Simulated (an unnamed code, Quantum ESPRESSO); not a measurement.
# Mode couplings of AlPt in the L11 ordering in a second program

Aim: mode couplings and λ of AlPt in the L11 ordering by double-delta sums in Quantum ESPRESSO. The first relaxation steps of the session are not shown, so no cell shown is the starting entry, unless a step says so.

Main program and level: the unnamed code and Quantum ESPRESSO 7.5; DFT PBEsol, scalar-relativistic, plane waves, PAW, in the first sound run; inputs show where later runs differ.

The structure was built from a prototype and need not be the compound's stable phase.

### 1. The cell after earlier relaxation steps

Symmetry: R-3m, No. 166, trigonal system. The conventional cell has a = 2.893 Å, b = 2.893 Å, c = 12.140 Å, α = 90.00°, β = 90.00°, γ = 120.00°. Nearest to Al lie 6 Pt at 2.62 Å and 6 Al at 2.89 Å. Pt has 6 Al at 2.62 Å and 6 Pt at 2.89 Å nearest. Farther neighbours are not listed.

### 2. Relaxing tightly for phonons

Phonons are second derivatives about the minimum, so the remaining forces must be small: the thresholds are tightened. Earlier relaxation steps are not shown.

File input.yaml:

```yaml
crystal:
  lattice:
    - [3.7000806348, 1.6545787582, 1.6545787582]
    - [1.6545787582, 3.7000806348, 1.6545787582]
    - [1.6545787582, 1.6545787582, 3.7000806348]
  atoms:
    - { symbol: Al, position: [0.0, 0.0, 0.0] }
    - { symbol: Pt, position: [0.5, 0.5, 0.5] }
kpoints:
  mp_grid: { grid: [12, 12, 12] }
hamiltonian:
  xc: pbesol
scf:
  occupations: { method: methfessel_paxton, width: 0.2 }
output:
  forces: true
  stress: true
  eigenvalues: true
relax:
  adjacent_minimum: "off"
  f_tol: 0.001
  max_steps: 60
  cell: { stress_tol: 0.01 }
```

The run is started by

```bash
$ dft run input.yaml --threads 4 --pin off --max-ram 8192MiB --backend cpu --events-out ev --progress --plain --runs-dir out
```

Numbers of over 12 decimals in the logs are rounded to 6 here.

What it wrote:

```text
[the first part of the log is left out]
  E_xc         = -301.531603
  E_vxc        = -333.926689  (∫ρ·V_xc dr)
  E_paw        = -9771.189071  (= ΣΔE_a)
  E_vpaw       = -294.901856  (= ΣTr[D̂ρ^β])
  E_aug_tail   = 0.000195  (compensation charges beyond the density's cutoff)
  E_ewald      = -2327.484308
  E_core_change = 0.306120  (= ΣΔE_core)
  E_smearing   = -0.001531  (= −TS)
  E_closure    = 0.000000  (closes the sum)
  Σ components = -12909.940745   (vs F -12909.940745, Δ=0.00e0)
--- Forces (eV/Å), atoms counted from 1 ---
  atom   1  Al    -0.00000000    -0.00000000     0.00000000
  atom   2  Pt     0.00000000    -0.00000000     0.00000000
  max |Σ_I F_I| component: 5.47e-28 eV/Å
--- Stress (GPa, compression-positive) ---
        0.004255      -0.004613      -0.004613
       -0.004613       0.004255      -0.004613
       -0.004613      -0.004613       0.004255
  P = ⅓ Tr σ = 0.0043 GPa (0.043 kbar)
--- Band table (eV; the first three rows and the last of 189) ---
  k-point 0: bands = ["-82.1852", "-36.5236", "-36.2177", "-36.2177", "5.3000", "10.3120", "12.8489", "12.8489", "14.1980", "14.1980", "14.8937", "20.1770", "27.9824", "27.9824", "29.5896"]
  k-point 1: bands = ["-82.1844", "-36.5217", "-36.2333", "-36.2216", "5.4965", "10.4638", "12.7035", "13.0060", "13.4673", "14.1419", "15.7059", "20.2691", "26.5048", "27.5606", "28.8109"]
  k-point 2: bands = ["-82.1822", "-36.5166", "-36.2758", "-36.2322", "6.0690", "10.8427", "12.3448", "12.6946", "13.4522", "13.9987", "16.6940", "20.5904", "24.0339", "26.9278", "27.6042"]
  k-point 188: bands = ["-82.1852", "-36.5259", "-36.2179", "-36.2179", "7.7693", "7.9025", "12.2182", "12.8355", "12.8355", "14.3269", "14.3269", "24.8022", "27.9976", "27.9976", "29.8813"]
--- Relaxed structure (1 steps of the walk, 1 accepted, 1 SCFs on fresh bases) ---
  F+E_penalty+E_count = -12909.94074482 eV   max|allowed force component| = 2.651e-28 eV/Å   (the final SCF, on the basis selected at the relaxed cell)
  cell:  # Å, volume = 29.3272 Å³
    - [3.7000806348, 1.6545787582, 1.6545787582]
    - [1.6545787582, 3.7000806348, 1.6545787582]
    - [1.6545787582, 1.6545787582, 3.7000806348]
  atoms:
    - { symbol: Al, position: [0.0, 0.0, 0.0] }
    - { symbol: Pt, position: [0.500000, 0.500000, 0.500000] }
```

Wall time 3.2 s (4 threads of Arm Neoverse V1, shared host); peak memory 0.38 GiB.

Little changed from the start: no atom moved by 0.005 Å and no cell edge by 0.1 %.

This step gave:

```yaml
pressure: 0.004255 GPa
volume_per_atom: 14.66 Å³
metallic_on_mesh: yes
gap_on_the_k_mesh: 0 eV
```

The largest force is now zero by symmetry and the largest stress component 0.0046 GPa.

### 3. Second program, ground state

ph.x needs a tightly converged ground state on the same k mesh; the cell is that of the step before.

This step: DFT PBEsol, scalar-relativistic, plane waves, GBRV ultrasoft pseudopotentials (Quantum ESPRESSO 7.5).

File pw.in:

```
 &control
    calculation='scf',
    prefix='x',
    outdir='./tmp',
    pseudo_dir='./pseudo',
    tprnfor=.true.,
    tstress=.true.,
 /
 &system
    ibrav=0,
    nat=2,
    ntyp=2,
    ecutwfc=45.0,
    ecutrho=360.0,
    occupations='smearing',
    smearing='gaussian',
    degauss=0.01469973,
    nbnd=19,
 /
 &electrons
    conv_thr=1.0d-11,
    mixing_beta=0.5,
 /
ATOMIC_SPECIES
 Al     26.9815  Al.upf
 Pt    195.0840  Pt.upf
CELL_PARAMETERS angstrom
     3.700080635    1.654578758    1.654578758
     1.654578758    3.700080635    1.654578758
     1.654578758    1.654578758    3.700080635
ATOMIC_POSITIONS crystal
 Al     0.000000000   0.000000000   0.000000000
 Pt     0.500000000   0.500000000   0.500000000
K_POINTS automatic
 8 8 8 0 0 0
```

The run is started by

```bash
$ OMP_NUM_THREADS=1 mpirun -n 4 pw.x -nk 4 -in pw.in > pw.x.log
```

What it wrote:

```text
Program PWSCF v.7.5

     This program is part of the open-source Quantum ESPRESSO suite
     for quantum simulation of materials; please cite
         "P. Giannozzi et al., J. Phys.:Condens. Matter 21 395502 (2009);
         "P. Giannozzi et al., J. Phys.:Condens. Matter 29 465901 (2017);
         "P. Giannozzi et al., J. Chem. Phys. 152 154105 (2020);
     in publications or presentations arising from this work. More details at

     Message from routine setup:
     using ibrav=0 with symmetry is DISCOURAGED, use correct ibrav instead

     G-vector sticks info
     --------------------
     sticks:   dense  smooth     PW     G-vecs:    dense   smooth      PW
     Sum        1223     615    209                22889     8091    1633

     Using Slab Decomposition

     bravais-lattice index     =            0
     lattice parameter (alat)  =       8.2730  a.u.
     unit-cell volume          =     197.9097 (a.u.)^3
     number of atoms/cell      =            2
     number of atomic types    =            2
     number of electrons       =        19.00
     number of Kohn-Sham states=           19
     kinetic-energy cutoff     =      45.0000  Ry
     charge density cutoff     =     360.0000  Ry
     scf convergence threshold =      1.0E-11
     mixing beta               =       0.5000
     number of iterations used =            8  plain     mixing
     Exchange-correlation= SLA  PW   PSX  PSC
                           (   1   4  10   8   0   0   0)

     celldm(1)=   8.273000  celldm(2)=   0.000000  celldm(3)=   0.000000
     celldm(4)=   0.000000  celldm(5)=   0.000000  celldm(6)=   0.000000

     crystal axes: (cart. coord. in units of alat)
               a(1) = (   0.845176   0.377940   0.377940 )
               a(2) = (   0.377940   0.845176   0.377940 )
               a(3) = (   0.377940   0.377940   0.845176 )

     reciprocal axes: (cart. coord. in units 2 pi/alat)
               b(1) = (  1.635028 -0.505220 -0.505220 )
               b(2) = ( -0.505220  1.635028 -0.505220 )
               b(3) = ( -0.505220 -0.505220  1.635028 )

     PseudoPot. # 1 for Al read from file:
     ./pseudo/Al.upf
     Pseudo is Ultrasoft + core correction, Zval =  3.0
     Using radial grid of  893 points,  3 beta functions with:
                l(1) =   0
                l(2) =   1
                l(3) =   2
     Q(r) pseudized with  8 coefficients,  rinner =    0.900   0.900   0.900
                                                       0.900   0.900

     PseudoPot. # 2 for Pt read from file:
     ./pseudo/Pt.upf
     Pseudo is Ultrasoft + core correction, Zval = 16.0
     Using radial grid of  985 points,  6 beta functions with:
                l(1) =   0
                l(2) =   0
                l(3) =   1
                l(4) =   1
                l(5) =   2
                l(6) =   2
     Q(r) pseudized with  8 coefficients,  rinner =    1.300   1.300   1.300
                                                       1.300   1.300

     atomic species   valence    mass     pseudopotential
     Al                3.00    26.98150     Al( 1.00)
     Pt               16.00   195.08400     Pt( 1.00)

     12 Sym. Ops., with inversion, found

   Cartesian axes

     site n.     atom                  positions (alat units)
         1        Al     tau(   1) = (   0.0000000   0.0000000   0.0000000  )
         2        Pt     tau(   2) = (   0.8005283   0.8005283   0.8005283  )

     number of k points=    65  Gaussian smearing, width (Ry)=  0.0147
                       cart. coord. in units 2pi/alat
        k(    1) = (   0.0000000   0.0000000   0.0000000), wk =   0.0039062
        k(    2) = (  -0.0631526  -0.0631526   0.2043785), wk =   0.0234375
        k(    3) = (  -0.1263051  -0.1263051   0.4087571), wk =   0.0234375
        k(    4) = (  -0.1894577  -0.1894577   0.6131356), wk =   0.0234375
        k(    5) = (   0.2526102   0.2526102  -0.8175142), wk =   0.0117188
        k(    6) = (  -0.1263051   0.1412260   0.1412260), wk =   0.0234375
        k(    7) = (  -0.1894577   0.0780734   0.3456045), wk =   0.0468750
        k(    8) = (  -0.2526102   0.0149209   0.5499831), wk =   0.0468750
        k(    9) = (   0.1894577   0.4569887  -0.8806667), wk =   0.0468750
        k(   10) = (   0.1263051   0.3938362  -0.6762882), wk =   0.0468750
        k(   11) = (   0.0631526   0.3306836  -0.4719096), wk =   0.0468750
        k(   12) = (   0.0000000   0.2675311  -0.2675311), wk =   0.0234375
        k(   13) = (  -0.2526102   0.2824520   0.2824520), wk =   0.0234375
        k(   14) = (  -0.3157628   0.2192994   0.4868305), wk =   0.0468750
        k(   15) = (   0.1263051   0.6613673  -0.9438193), wk =   0.0468750
        k(   16) = (   0.0631526   0.5982147  -0.7394407), wk =   0.0468750
[...]
k(   58) = (   0.7876724  -0.8175142  -0.2824520), wk =   0.0234375
        k(   59) = (   0.7876724  -0.5499831  -0.5499831), wk =   0.0234375
        k(   60) = (   0.2342203   0.2342203   0.2342203), wk =   0.0078125
        k(   61) = (   0.6762882   0.6762882  -1.1964295), wk =   0.0234375
        k(   62) = (   0.6131356   0.6131356  -0.9920509), wk =   0.0234375
        k(   63) = (   1.1183560  -0.7543616  -0.7543616), wk =   0.0234375
        k(   64) = (   1.0552035  -0.8175142  -0.5499831), wk =   0.0234375
        k(   65) = (  -0.3122938  -0.3122938  -0.3122938), wk =   0.0039062

     Dense  grid:    22889 G-vectors     FFT dimensions: (  50,  50,  50)

     Smooth grid:     8091 G-vectors     FFT dimensions: (  36,  36,  36)

     Initial potential from superposition of free atoms

     starting charge      18.4976, renormalised to      19.0000

     negative rho (up, down):  1.880E-01 0.000E+00
     Starting wfcs are   16 randomized atomic wfcs +    3 random wfcs

     Self-consistent Calculation

     iteration #  1     ecut=    45.00 Ry     beta= 0.50
     Davidson diagonalization with overlap
     ethr =  1.00E-02,  avg # of iterations =  5.5

     negative rho (up, down):  1.716E-01 0.000E+00

     total energy              =    -216.04272701 Ry
     estimated scf accuracy    <       2.77733283 Ry

     iteration #  2     ecut=    45.00 Ry     beta= 0.50
     Davidson diagonalization with overlap
     ethr =  1.00E-02,  avg # of iterations =  2.1

     negative rho (up, down):  1.759E-01 0.000E+00

     total energy              =    -217.04204608 Ry
     estimated scf accuracy    <       2.43149949 Ry

     iteration #  3     ecut=    45.00 Ry     beta= 0.50
     Davidson diagonalization with overlap
[...]
-37.0277 -36.9939 -36.8230   9.1290   9.8987  11.5488  12.0081  12.9347
    15.4500  17.2927  18.6051  22.4937  22.9269  25.6728  25.9134  26.2834
    28.1498  34.6901  37.8483

          k =-0.1263 0.1412 0.1412 (  1001 PWs)   bands (ev):

   -37.0524 -36.7996 -36.7742   5.3192  10.1533  12.0566  12.5666  12.7260
    13.6620  15.4716  20.3170  25.2059  26.2562  27.7774  29.5020  31.0694
    32.4140  33.4310  34.0687

          k =-0.1895 0.0781 0.3456 (  1001 PWs)   bands (ev):

   -37.0453 -36.8533 -36.7922   6.2069  10.6132  11.5191  11.9640  13.3043
    13.5189  16.1149  21.3040  22.8714  23.8634  27.9263  29.5813  29.6593
    30.8494  34.4040  36.2619

          k =-0.2526 0.0149 0.5500 (  1008 PWs)   bands (ev):

   -37.0351 -36.9258 -36.8207   7.7319  10.4691  11.5101  11.8830  12.8621
    14.6233  16.7478  19.5531  22.7215  23.1230  25.9926  26.6074  29.0830
    32.1712  33.6595  35.8411

          k = 0.1895 0.4570-0.8807 (  1006 PWs)   bands (ev):

[...]
29.1809  36.0069  36.3856

          k = 0.1263 0.3938-0.6763 (  1006 PWs)   bands (ev):

[...]
30.7307  35.7050  36.9304

          k = 0.0632 0.3307-0.4719 (  1009 PWs)   bands (ev):

[...]
33.0307  34.7881  35.6002

          k = 0.0000 0.2675-0.2675 (  1008 PWs)   bands (ev):

[...]
31.0861  33.9543  36.9975

          k =-0.2526 0.2825 0.2825 (  1008 PWs)   bands (ev):

[...]
32.5171  34.7031  34.7251

          k =-0.3158 0.2193 0.4868 (  1016 PWs)   bands (ev):

[...]
32.7702  33.9529  35.9427

          k = 0.1263 0.6614-0.9438 (  1016 PWs)   bands (ev):

[...]
32.5252  32.8921  36.2380

          k = 0.0632 0.5982-0.7394 (  1010 PWs)   bands (ev):

[...]
32.0365  34.5826  36.3583

          k = 0.0000 0.5351-0.5351 (  1010 PWs)   bands (ev):

[...]
k =-0.3789 0.4237 0.4237 (  1022 PWs)   bands (ev):

[...]
k = 0.0632 0.8657-1.0070 (  1012 PWs)   bands (ev):

[...]
k =-0.0000 0.8026-0.8026 (  1008 PWs)   bands (ev):

[...]
k = 0.5052-0.5649-0.5649 (  1030 PWs)   bands (ev):

[...]
k = 0.0781 0.0781 0.0781 (  1001 PWs)   bands (ev):

[...]
k = 0.0149 0.0149 0.2825 (   998 PWs)   bands (ev):

[...]
k =-0.0482-0.0482 0.4868 (   999 PWs)   bands (ev):

[...]
k = 0.3938 0.3938-0.9438 (  1013 PWs)   bands (ev):

[...]
k = 0.3307 0.3307-0.7394 (  1005 PWs)   bands (ev):

[...]
k = 0.2675 0.2675-0.5351 (  1009 PWs)   bands (ev):

[...]
k = 0.2044 0.2044-0.3307 (  1000 PWs)   bands (ev):

[...]
k =-0.0482 0.2193 0.2193 (   995 PWs)   bands (ev):

[...]
k =-0.1114 0.1561 0.4237 (  1006 PWs)   bands (ev):

[...]
k = 0.3307 0.5982-1.0070 (  1009 PWs)   bands (ev):

[...]
k = 0.2675 0.5351-0.8026 (  1014 PWs)   bands (ev):

[...]
k = 0.2044 0.4719-0.5982 (  1014 PWs)   bands (ev):

[...]
k =-0.1745 0.3605 0.3605 (  1007 PWs)   bands (ev):

[...]
k = 0.7096-0.6281-0.6281 (  1017 PWs)   bands (ev):

[...]
k = 0.6464-0.6912-0.4237 (  1008 PWs)   bands (ev):

[...]
k = 0.5833-0.7544-0.2193 (  1004 PWs)   bands (ev):

[...]
k = 0.5201-0.8175-0.0149 (  1008 PWs)   bands (ev):

[...]
k = 0.5833-0.4868-0.4868 (  1016 PWs)   bands (ev):

[...]
k = 0.5201-0.5500-0.2825 (  1015 PWs)   bands (ev):

[...]
k = 0.4570-0.3456-0.3456 (  1019 PWs)   bands (ev):

[...]
k = 0.1561 0.1561 0.1561 (  1009 PWs)   bands (ev):

[...]
k = 0.0930 0.0930 0.3605 (  1000 PWs)   bands (ev):

[...]
k = 0.5351 0.5351-1.0701 (  1003 PWs)   bands (ev):

[...]
k = 0.4719 0.4719-0.8657 (  1016 PWs)   bands (ev):

[...]
k = 0.4088 0.4088-0.6614 (  1009 PWs)   bands (ev):

[...]
k = 0.0298 0.2974 0.2974 (  1006 PWs)   bands (ev):

[...]
k = 0.4719 0.7394-1.1333 (  1005 PWs)   bands (ev):

[...]
k = 0.4088 0.6763-0.9289 (  1006 PWs)   bands (ev):

[...]
k = 0.3456 0.6131-0.7245 (  1013 PWs)   bands (ev):

[...]
k = 0.9140-0.6912-0.6912 (  1008 PWs)   bands (ev):

[...]
k = 0.8508-0.7544-0.4868 (  1007 PWs)   bands (ev):

[...]
k = 0.7877-0.8175-0.2825 (  1022 PWs)   bands (ev):

[...]
31.2019  32.8700  33.9829

          k = 0.7877-0.5500-0.5500 (  1018 PWs)   bands (ev):

[...]
31.7760  32.8660  33.6503

          k = 0.2342 0.2342 0.2342 (  1009 PWs)   bands (ev):

[...]
31.2545  32.5527  32.5527

          k = 0.6763 0.6763-1.1964 (  1001 PWs)   bands (ev):

[...]
30.9017  31.9211  32.2789

          k = 0.6131 0.6131-0.9921 (  1003 PWs)   bands (ev):

   -37.0435 -36.8806 -36.7945   8.1521   9.1079  11.7441  12.0743  13.3707
    13.6073  13.7690  20.7074  24.7496  25.2910  27.6661  29.5398  30.6781
    31.4419  32.5857  34.4005

          k = 1.1184-0.7544-0.7544 (  1007 PWs)   bands (ev):

   -37.0541 -36.7996 -36.7742   7.3604   8.1029  11.8674  12.1122  12.7060
    13.6992  13.7738  24.2889  25.4044  26.0241  28.4772  29.5692  31.1113
    31.3091  31.6861  32.4572

          k = 1.0552-0.8175-0.5500 (  1008 PWs)   bands (ev):

   -37.0466 -36.8533 -36.7923   8.0425   8.7444  11.6578  12.0383  13.3047
    13.6017  13.6334  22.3189  23.3015  26.7199  27.7637  30.0467  31.1469
    31.2112  32.0554  33.3440

          k =-0.3123-0.3123-0.3123 (  1000 PWs)   bands (ev):

   -37.0586 -36.7658 -36.7658   7.2944   7.4384  11.7642  12.3650  12.3650
    13.8676  13.8676  24.4133  27.6299  27.6299  29.2784  29.2784  29.7939
    29.8098  31.9229  31.9229

     the Fermi energy is    16.2598 ev

!    total energy              =    -217.33294276 Ry
     estimated scf accuracy    <          7.1E-13 Ry
     smearing contrib. (-TS)   =      -0.00070036 Ry
     internal energy E=F+TS    =    -217.33224240 Ry

     The total energy is F=E-TS. E is the sum of the following terms:
     one-electron contribution =     -63.08663448 Ry
     hartree contribution      =      44.56255784 Ry
     xc contribution           =     -61.05095940 Ry
     ewald contribution        =    -137.75720636 Ry

     convergence has been achieved in  12 iterations

     negative rho (up, down):  1.752E-01 0.000E+00

     Forces acting on atoms (cartesian axes, Ry/au):

     atom    1 type  1   force =     0.00000000    0.00000000    0.00000000
     atom    2 type  2   force =     0.00000000    0.00000000   -0.00000000

     Total force =     0.000000     Total SCF correction =     0.000000

     Computing stress (Cartesian axis) and pressure

     negative rho (up, down):  1.752E-01 0.000E+00
          total   stress  (Ry/bohr**3)                   (kbar)     P=       -6.76
  -0.00004595   0.00004230   0.00004230           -6.76        6.22        6.22
   0.00004230  -0.00004595   0.00004230            6.22       -6.76        6.22
   0.00004230   0.00004230  -0.00004595            6.22        6.22       -6.76

     Writing all to output data dir ./tmp/x.save/ :
     XML data file, charge density, pseudopotentials, collected wavefunctions

   JOB DONE.
```

Numbers from this step:

```yaml
pressure: -0.6760 GPa
```

With these potentials, mesh and smearing the cell is at -0.68 GPa.

(Part 1 of 6 ends here.)

[Logs are printed without paths, hosts, clocks, repeated set-up lines and the standing remarks that a program may print on its own settings, such as how far it seeks lower states.]

[Hosts, paths, dates, database ids (printed as entryN), source tags and the programs' standing remarks are cut or masked in the printed files.]
